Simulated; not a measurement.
Computed results, one entry a study.

**4-layer F-CC-F chair (AA) in a perpendicular field**

The cell holds 16 atoms: 8 F and 8 C. Cell: a = 2.598 Å, b = 2.598 Å, c = 39.044 Å, α = 90.0°, β = 90.0°, γ = 120.0°. Regions: layer 1: F-CC-F chair, 4 atoms (2 F and 2 C); layer 2: F-CC-F chair, 4 atoms (2 F and 2 C); layer 3: F-CC-F chair, 4 atoms (2 F and 2 C); layer 4: F-CC-F chair, 4 atoms (2 F and 2 C). Vacuum lies along c.

- method: plane-wave DFT, PBE-D3(BJ), built-in PAW (set soft_1); PAW set soft_1 (and 1 further level or step)
- program: unnamed code
- settings of one run: cutoff 420 eV, 24×24×1 k-mesh, Fermi-Dirac occupations, smearing width 0.02585 eV, 4 layers, stack 4-layer F-CC-F chair (AA), PAW set soft 1
- cost: 6 runs, 6.3 min in all on 4 threads of Intel Xeon Platinum 8375C at 2.90GHz (Ice Lake), shared host (the runs of this entry)
- notes: The program’s warnings: xc potential rough in thin density. Semilocal functionals give gaps that are too small, and excitons are not included.
- gap without field: 3.02 eV
- ionisation energy, upper face: 7.70 eV
- electron affinity, upper face: 4.69 eV
- equivalent conductor thickness, atoms held: 13.8 Å

The induced dipole equals that of a perfect conductor 13.78 Å thick, while the outer atoms lie 21.04 Å apart; an out-of-plane ε follows only once a thickness t is chosen, by 1 − 1/ε = 13.78 Å / t. The gap goes from 3.02 eV to 0.95 eV at 0.3 V/Å. In a field the lowest empty level of a wide-gap layer can be a state in the vacuum, whose place depends on the cell.

[Hosts, paths, dates, database ids (printed as entryN), source tags and the programs' standing remarks are cut or masked in the printed files.]

[Maps of the electrostatic potential energy from the program leave out the sawtooth potential of an applied field or a dipole correction, so their vacuum need not be flat; planar profiles and work functions include it.]
